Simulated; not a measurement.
# 1T-GeSe2 monolayer in a perpendicular field, part 2 of 2

What dipole does a perpendicular field induce in the 1T-GeSe2 monolayer? A positive field points along +c.

Plane-wave DFT, PBE-D3(BJ), built-in PAW.

So far. Step 2 (Relaxing the slab): The lattice constant a goes from 3.289 to 3.587 Å.

### 3. Atoms held, field 0, start network

A sawtooth potential applies the field, turning back in the middle of the vacuum. With the dipole correction the typed value is the field outside the slab. The induced dipole is small, so the SCF threshold is tight.

The cell differs from the one that the last finished run ended in (c 36.196 → 21.040 Å).

input.yaml reads:

```yaml
crystal:
  lattice:
    - [3.5873738086, 0.0, 0.0]
    - [-1.7936869043, 3.1067568512, 0.0]
    - [0.0, 0.0, 21.0400520234]
  atoms:
    - { symbol: Se, position: [0.6666666667, 0.3333333333, 0.4277555963] }
    - { symbol: Ge, position: [0.0, 0.0, 0.5] }
    - { symbol: Se, position: [0.3333333333, 0.6666666667, 0.5722444037] }
kpoints:
  mp_grid: { grid: [18, 18, 1] }
  band_path:
    path: [[0, 0, 0], [0.5, 0, 0], [0.33333333, 0.33333333, 0], [0, 0, 0]]
    npoints: 16
hamiltonian:
  xc: pbe
  dispersion: d3bj
scf:
  occupations: { method: fermi_dirac, width: 0.02585 }
  convergence: { dr2_threshold: 1.0e-10 }
efield:
  axis: 3
  dipole_correction: true
  ramp_position: 0.97
  ramp_width: 0.06
  amplitude: 0
output:
  dos: { projected: true, e_range: [-6, 5] }
  write_potential: true
  write_density: true
  volumetric_format: npy
  elf: true
```

The run is started by

```console
dft run input.yaml --threads 2 --pin off --max-ram 3072MiB --backend cpu --events-out ev --progress --plain --runs-dir out
```

Numbers of over 12 decimals in the logs are rounded to 6 here.

Log:

```text
[...]
Crystal: 3 atoms, lattice volume = 234.493 Å³
Basis set: ecut = 420 eV, 4529 PW (Γ)
Bands: 28, of which v1, the nominal top of the filled ones, is band 23 counted from 1 (22 counted from 0)
Symmetry: 6 space group operations
k-points: 37 of 324 (time reversal used)
[...]
SCF iter   1: F=—  HF=-15234.272122 eV  |F-HF|=—  |Δ(HF+E_count)|=         —  Δρ=1.29e-3  dr2=1.20e-2  ethr=1.77e-3  p=0.000 e·Å  D=2.89e-14 V/Å  ΔV_dip=-0.00 eV  dr2_dipole=7.47e-11  V_vac-E_F(+/−)=5.50/5.50 eV  ⟨swp⟩=8.4  Hψ=5019  notcnv=0
efield: sawtooth ramp at fractional position 0.9700 (set: `efield.ramp_position`, or a place that a band, a saddle search or an elastic batch's reference lends), width 0.0600; the density the first Hamiltonian is built on has a dipole p = 0.000 e·Å; the dipole correction subtracts the counter field D = 2.89e-14 V/Å, which shifts the + side's vacuum level by -0.00 eV against the − side's; the planar-averaged density in the ramp window peaks in size at 2.0e-5 e/Å³
[...]
SCF iter   2: F=—  HF=-15234.274947 eV  |F-HF|=—  |Δ(HF+E_count)|=   2.82e-3  Δρ=1.14e-3  dr2=1.23e-2  ethr=2.61e-5  p=0.000 e·Å  D=6.38e-6 V/Å  ΔV_dip=-0.00 eV  dr2_dipole=2.01e-9  V_vac-E_F(+/−)=5.60/5.60 eV  ⟨swp⟩=4.0  Hψ=2744  notcnv=0  defer=28
[...]
SCF iter   9: F=-15234.272029 eV  HF=-15234.272029 eV  |F-HF|=1.64e-11  |Δ(HF+E_count)|=  1.33e-10  Δρ=4.87e-8  dr2=4.13e-12  ethr=1.00e-12  p=-0.000 e·Å  D=-4.31e-9 V/Å  ΔV_dip=0.00 eV  dr2_dipole=8.36e-15  V_vac-E_F(+/−)=5.53/5.53 eV  ⟨swp⟩=8.2  Hψ=3332  notcnv=0
SCF 1 converged in 9 iterations: F = -15234.272029 eV  dr2 = 4.13e-12
[...]
NSCF: frozen V_eff on 49 k-points
efield: sawtooth ramp at fractional position 0.9700 (kept from the solve that this one continues, or follows in the run), width 0.0600; the density the first Hamiltonian is built on has a dipole p = -0.000 e·Å; the dipole correction subtracts the counter field D = -4.31e-9 V/Å, which shifts the + side's vacuum level by +0.00 eV against the − side's; the planar-averaged density in the ramp window peaks in size at 2.0e-5 e/Å³
WARN: The output density's exchange-correlation potential varies sharply where the density is thin. Do not read a vacuum level from v_tot or v_xc, or from such a field of the output density. On a cell that repeats whose density bears no net charge and no dipole along the vacuum's axis use v_es (v_loc + v_h of the components); under efield.dipole_correction with no amplitude use v_es + v_field, which holds any externa [...]
SCF converged after 9 iterations
Free energy (F): -15234.272029 eV
[...]
Internal energy: -15234.269503 eV  (E = F + TS)
E sigma→0 (E₀):  -15234.270766 eV
Entropy (-TS):   -0.002526 eV (-0.842 meV/atom)
Fermi energy:    -1.458008 eV
Dipole field:    D = 0.000000 V/Å  (p = 0.000000 e·Å, saw-weighted, corrected)
Work function:   Φ+ = 5.5251 eV   Φ− = 5.5251 eV
Levels:          The Fermi level and band energies are counted from a zero that moves with the ramp; work functions are not
[...]
--- Band table (eV; the first three rows and the last of 37) ---
  k-point 0: bands = [... 19 lower, -2.0277, -2.0277, -1.5827, -1.5827, -0.2170, 1.7898, 2.6578, 2.6578, ... 1 higher]
  k-point 1: bands = [... 19 lower, -2.5009, -2.2000, -1.7951, -1.5086, 0.0787, 2.0452, 2.5775, 2.7388, ... 1 higher]
  k-point 2: bands = [... 19 lower, -3.0970, -2.5353, -2.3487, -1.4471, 0.4687, 2.1636, 2.9306, 2.9593, ... 1 higher]
  k-point 36: bands = [... 19 lower, -5.9285, -5.6110, -2.7577, -2.7577, -0.3624, 3.5634, 3.5634, 4.6307, ... 1 higher]
```

It took 24 s on 2 threads of Intel Xeon at 2.70GHz, shared host; peak memory 0.61 GiB.

In the SCF lines HF is the Harris–Foulkes energy and dr2 the Hartree energy of the density residual, in eV; the loop may stop once dr2 is under the threshold and the program's other checks hold. Hψ counts applications of the Hamiltonian.

This step gave:

```yaml
energy_at_zero_smearing: -15234.2708 eV
work_function_upper_face: 5.525 eV
dipole_along_the_normal: 1.42e-7 e·Å
```

Running mean over a fixed 2.8 Å (it still follows the layers) of the planar mean; the ramp of the sawtooth is left out. Electron's electrostatic potential energy less the Fermi level against z:

z (Å), electron's electrostatic potential energy less the Fermi level (eV) and a bar from the least value:
```
      3.0       5.53 ##############################
      3.5       5.53 ##############################
      4.0       5.52 ##############################
      4.5       5.52 ##############################
      5.0       5.52 ##############################
      5.5       5.51 ##############################
      6.0       5.48 ##############################
      6.5       5.31 #############################
      7.0       4.60 ###########################
      7.5       3.19 #######################
      8.0       1.57 ###################
      8.5      -0.20 ##############
      9.0      -2.21 ########
      9.5      -4.17 ###
     10.0      -4.97 
     10.5      -5.15 
     11.0      -5.00 
     11.5      -4.27 ##
     12.0      -2.39 ########
     12.5      -0.35 ##############
     13.0       1.44 ###################
     13.5       3.07 #######################
     14.0       4.51 ###########################
     14.5       5.29 #############################
     15.0       5.47 ##############################
     15.5       5.51 ##############################
     16.0       5.52 ##############################
     16.5       5.52 ##############################
     17.0       5.52 ##############################
     17.5       5.53 ##############################
     18.0       5.53 ##############################
```

The density of states has structure finer than the step of the table below, so its rows give means over 0.25 eV, whole bins alone (the curve runs from -6 to 1.99 eV). Peaks (eV: height): -4.790: 2.56, -2.970: 4.88, -1.700: 4.39, -1.620: 4.17, -1.230: 9.54, -0.730: 3.97, 1.110: 3.43.

Table of density of states by energy, zero at the Fermi level; means over each step:

| energy (eV) | density of states (states/eV a cell) |
| --- | --- |
| -5.50 | 0 |
| -5.25 | 1.06 |
| -5.00 | 1.47 |
| -4.75 | 1.76 |
| -4.50 | 0.929 |
| -4.25 | 1.08 |
| -4.00 | 1.22 |
| -3.75 | 1.48 |
| -3.50 | 1.57 |
| -3.25 | 1.99 |
| -3.00 | 3.20 |
| -2.75 | 1.95 |
| -2.50 | 1.36 |
| -2.25 | 1.08 |
| -2.00 | 0.967 |
| -1.75 | 2.42 |
| -1.50 | 2.47 |
| -1.25 | 4.57 |
| -1.00 | 2.24 |
| -0.75 | 3.07 |
| -0.50 | 1.91 |
| -0.25 | 1.28 |
| 0.00 | 0.927 |
| 0.25 | 0.556 |
| 0.50 | 0.622 |
| 0.75 | 0.758 |
| 1.00 | 1.28 |
| 1.25 | 1.56 |
| 1.50 | 1.08 |
| 1.75 | 0.948 |

Projected DOS per atom over height of the atomic layer and energy from the Fermi level. Layers: Se Ge Se from below.

Ten even steps from '_' (0.00 states/eV) to '@' (1.72 states/eV), each cell a mean:
```
::::::
::::::
--::--
......
......
::__::
==__==
%%__%%
@@..@@
##..##
==..==
::..::
--::--
++==++
==--==
--::--
::::::
......
::--::
::::::
______
______
```
Columns: height of the atomic layer (Å) from 9 to 12.0; rows upwards: energy from the Fermi level (eV) from -5.96 to 1.96.

Electronic bands along the path, in eV, zero at the Fermi level:

| point | band 20 | band 21 | band 22 | band 23 | band 24 | band 25 | band 26 | band 27 |
| --- | --- | --- | --- | --- | --- | --- | --- | --- |
| Γ | -0.57 | -0.57 | -0.12 | -0.12 | 1.24 | 3.25 | 4.12 | 4.12 |
| halfway | -2.49 | -1.96 | -1.31 | -0.17 | 1.25 | 4.04 | 5.12 | 5.27 |
| M | -2.94 | -2.71 | -1.24 | -0.54 | -0.07 | 3.96 | 4.95 | 5.26 |
| halfway | -3.83 | -3.21 | -1.31 | -1.17 | 0.92 | 4.80 | 5.06 | 5.42 |
| K | -4.47 | -4.15 | -1.30 | -1.30 | 1.10 | 5.02 | 5.02 | 6.09 |
| halfway | -3.56 | -1.96 | -1.34 | -0.79 | 1.77 | 4.26 | 5.05 | 5.47 |
| Γ | -0.57 | -0.57 | -0.12 | -0.12 | 1.24 | 3.25 | 4.12 | 4.12 |

Electrostatic potential energy in the ca plane at fractional y = 0.000, with atoms of Ge within 0.2 Å of it. With pseudopotentials it is smooth inside the atoms' cores, unlike the true potential.

Ten even steps from '0' (-29 eV) to '9' (4 eV), each cell a mean:
```
99999999999999999999973000168999999999999999
99999999999999999999886201478999999999999999
99999999999999999998888767788899999999999999
99999999999999999987778888877789999999999999
99999999999999999987678898876689999999999999
99999999999999999998778888887789999999999999
99999999999999999999887534688899999999999999
99999999999999999999974000268999999999999999
99999999999999999999972000058999999999999999
```
Columns run along c (16.0 Å, from fractional 0.08 to 0.84 of the cell; values clipped at the 3rd and 97th percentile), rows up along a (3.6 Å). Atoms in or near the plane, at fractional coordinates: Ge at (0.50, 0.00).

Valence density in the ca plane at fractional y = 0.000, with atoms of Ge within 0.2 Å of it. It is the smooth field of the valence electrons, not physical close to the nuclei.

Ten steps, logarithmic in the rise over the least value, from '0' (0 e/Å³) to '9' (39 e/Å³), each cell a mean:
```
00000000000000000000002587310000000000000000
00000000000000000000011232110000000000000000
00000000000000000000111111111000000000000000
00000000000000000001111000111110000000000000
00000000000000000001111000011110000000000000
00000000000000000001111000111100000000000000
00000000000000000000011111110000000000000000
00000000000000000000001354210000000000000000
00000000000000000000002698310000000000000000
```
Columns run along c (16.0 Å, from fractional 0.08 to 0.84 of the cell), rows up along a (3.6 Å). Atoms in or near the plane, at fractional coordinates: Ge at (0.50, 0.00).

ELF in the ca plane at fractional y = 0.000, with atoms of Ge within 0.2 Å of it. It is the smooth field of the valence electrons, not physical close to the nuclei.

Ten even steps from '0' (0.00) to '9' (0.74), each cell a mean:
```
00000000000000000000234201342100000000000000
00000000000000000123455434554321100000000000
00000000000000012567777544677775310000000000
00000000000000025899987423689998631000000000
00000000000000125899987312589999741000000000
00000000000000014689987534688987521000000000
00000000000000001245666544566553200000000000
00000000000000000011244312443210000000000000
00000000000000000000134110342000000000000000
```
Columns run along c (16.0 Å, from fractional 0.08 to 0.84 of the cell), rows up along a (3.6 Å). Atoms in or near the plane, at fractional coordinates: Ge at (0.50, 0.00).

The work function of the upper face is 5.53 eV.

### 4. Atoms held, field 0.1 V/Å

Changes to input.yaml since step 3:

```diff
@@ -23,7 +23,6 @@
   dipole_correction: true
-  ramp_position: 0.97
-  ramp_width: 0.06
-  amplitude: 0
+  ramp_position: 0.9477
+  ramp_width: 0.1046
+  amplitude: 0.1
 output:
-  dos: { projected: true, e_range: [-6, 5] }
   write_potential: true
@@ -31,2 +30 @@
   volumetric_format: npy
-  elf: true
```

Log:

```text
[...]
Crystal: 3 atoms, lattice volume = 234.493 Å³
Basis set: ecut = 420 eV, 4529 PW (Γ)
Bands: 28, of which v1, the nominal top of the filled ones, is band 23 counted from 1 (22 counted from 0)
Symmetry: 6 space group operations
k-points: 37 of 324 (time reversal used)
[...]
k-point 0: bands = [... 19 lower, -2.0282, -2.0282, -1.5832, -1.5832, -0.2177, 1.7890, 2.6574, 2.6574, ... 1 higher]
  k-point 1: bands = [... 19 lower, -2.5014, -2.2005, -1.7955, -1.5090, 0.0780, 2.0444, 2.5757, 2.7383, ... 1 higher]
  k-point 2: bands = [... 19 lower, -3.0974, -2.5358, -2.3491, -1.4475, 0.4680, 2.1617, 2.9266, 2.9588, ... 1 higher]
  k-point 36: bands = [... 19 lower, -5.9282, -5.6115, -2.7631, -2.7533, -0.3629, 3.5592, 3.5662, 4.6299, ... 1 higher]
[key lines of the parts left out:]
SCF converged after 10 iterations
Free energy (F): -15234.273658 eV
Fermi energy:    -1.458475 eV
Dipole field:    D = 0.025130 V/Å  (p = 0.032566 e·Å, saw-weighted, corrected)
```

Elapsed: 25 s, on 2 threads; peak memory 0.6 GiB; 49 s of CPU time.

The dipole is 0.0326 e·Å.

### 5. Atoms held, field -0.1 V/Å

Changes to input.yaml since step 4:

```diff
@@ -25,3 +25,3 @@
   ramp_width: 0.1046
-  amplitude: 0.1
+  amplitude: -0.1
 output:
```

Log:

```text
[...]
Crystal: 3 atoms, lattice volume = 234.493 Å³
Basis set: ecut = 420 eV, 4529 PW (Γ)
Bands: 28, of which v1, the nominal top of the filled ones, is band 23 counted from 1 (22 counted from 0)
Symmetry: 6 space group operations
k-points: 37 of 324 (time reversal used)
[...]
k-point 0: bands = [... 19 lower, -2.0282, -2.0282, -1.5832, -1.5832, -0.2177, 1.7890, 2.6574, 2.6574, ... 1 higher]
  k-point 1: bands = [... 19 lower, -2.5014, -2.2005, -1.7955, -1.5090, 0.0780, 2.0444, 2.5757, 2.7383, ... 1 higher]
  k-point 2: bands = [... 19 lower, -3.0974, -2.5358, -2.3491, -1.4475, 0.4680, 2.1617, 2.9266, 2.9588, ... 1 higher]
  k-point 36: bands = [... 19 lower, -5.9282, -5.6115, -2.7631, -2.7533, -0.3629, 3.5592, 3.5662, 4.6299, ... 1 higher]
[key lines of the parts left out:]
SCF converged after 10 iterations
Free energy (F): -15234.273658 eV
Fermi energy:    -1.458475 eV
Dipole field:    D = -0.025130 V/Å  (p = -0.032566 e·Å, saw-weighted, corrected)
```

It took 26 s on 2 threads; peak memory 0.6 GiB; 51 s of CPU time.

The dipole is -0.0326 e·Å.

### 6. Response, atoms held

This step: plane-wave DFT, PBE-D3(BJ), built-in PAW; response to a field along the normal, atoms held.

The dipoles give the slope, and the difference of two potentials shows where the field is screened.

Numbers from this step:

- equivalent conductor thickness p/(ε₀AE): 5.287 Å
- distance between the outer atoms: 3.040 Å

The dipole of the cell by applied field:

| applied field (V/Å) | dipole of the cell (e·Å) |
| --- | --- |
| -0.1000 | -0.0326 |
| 0.0000 | 1.4e-7 |
| 0.1000 | 0.0326 |

Local field over the applied field, running mean. From the potentials at -0.1 and 0.1 V/Å; running mean over 2.5 Å. Local field over applied field against z:

```
z (Å)  local field over applied field
 4.09                           0.999
 4.38                           0.999
 4.82                           0.997
 5.11                           0.994
 5.55                           0.985
 5.84                           0.973
 6.14                           0.952
 6.58                           0.893
 6.87                           0.828
 7.16                           0.744
 7.60                           0.596
 7.89                           0.490
 8.33                           0.331
 8.62                           0.233
 8.91                           0.154
 9.35                          0.0817
 9.64                          0.0582
 9.94                          0.0432
10.37                          0.0284
10.67                          0.0284
11.10                          0.0432
11.40                          0.0582
11.69                          0.0817
12.13                           0.154
12.42                           0.233
12.71                           0.331
13.15                           0.490
13.44                           0.596
13.88                           0.744
14.17                           0.828
14.46                           0.893
14.90                           0.952
15.20                           0.973
15.49                           0.985
15.93                           0.994
16.22                           0.997
16.66                           0.999
16.95                           0.999
```

Electrons, planar mean, per unit field. Induced electron density against z:

```csv
z (Å),induced electron density (e/Å³ per V/Å)
4.09,2.1e-6
4.38,4.3e-6
4.82,1.2e-5
5.11,2.4e-5
5.55,6.5e-5
5.84,1.2e-4
6.14,2.3e-4
6.58,5.5e-4
6.87,9.5e-4
7.16,0.00158
7.60,0.00290
7.89,0.00356
8.33,0.00263
8.62,0.00142
8.91,9.7e-4
9.35,7.3e-4
9.64,-6.7e-5
9.94,-0.00112
10.37,-4.4e-4
10.67,4.4e-4
11.10,0.00112
11.40,6.7e-5
11.69,-7.3e-4
12.13,-9.7e-4
12.42,-0.00142
12.71,-0.00263
13.15,-0.00356
13.44,-0.00290
13.88,-0.00158
14.17,-9.5e-4
14.46,-5.5e-4
14.90,-2.3e-4
15.20,-1.2e-4
15.49,-6.5e-5
15.93,-2.4e-5
16.22,-1.2e-5
16.66,-4.3e-6
16.95,-2.1e-6
```

By hand: between -0.1 and 0.1 V/Å the dipole changes by 0.06513 e·Å, a slope of 0.3257 e·Å²/V. A perfect conductor of thickness t has p = ε₀AEt, so t = 180.95 × 0.3257 / 11.145 = 5.29 Å (e/ε₀ = 180.95 V·Å, A in Å²).

The induced dipole is that of a conductor 5.29 Å thick.

### 7. What came out

| Property | Result |
| --- | --- |
| gap without field | none |
| work function, upper face | 5.53 eV |
| equivalent conductor thickness, atoms held | 5.29 Å |

In words: The induced dipole equals that of a perfect conductor 5.29 Å thick, while the outer atoms lie 3.04 Å apart. There is no gap over 0.03 eV, with or without the field. Spin-orbit coupling is left out.

[Logs are printed without paths, hosts, clocks, repeated set-up lines and the standing remarks that a program may print on its own settings, such as how far it seeks lower states.]

[Hosts, paths, dates, database ids (printed as entryN), source tags and the programs' standing remarks are cut or masked in the printed files.]

[Maps of the electrostatic potential energy from the program leave out the sawtooth potential of an applied field or a dipole correction, so their vacuum need not be flat; planar profiles and work functions include it.]

[The density of states shown here was stored with 400 of the rows of the run's finer table, so its peaks can read low, often by over a quarter, or be missed, and its means over a window can be off by a tenth or more.]
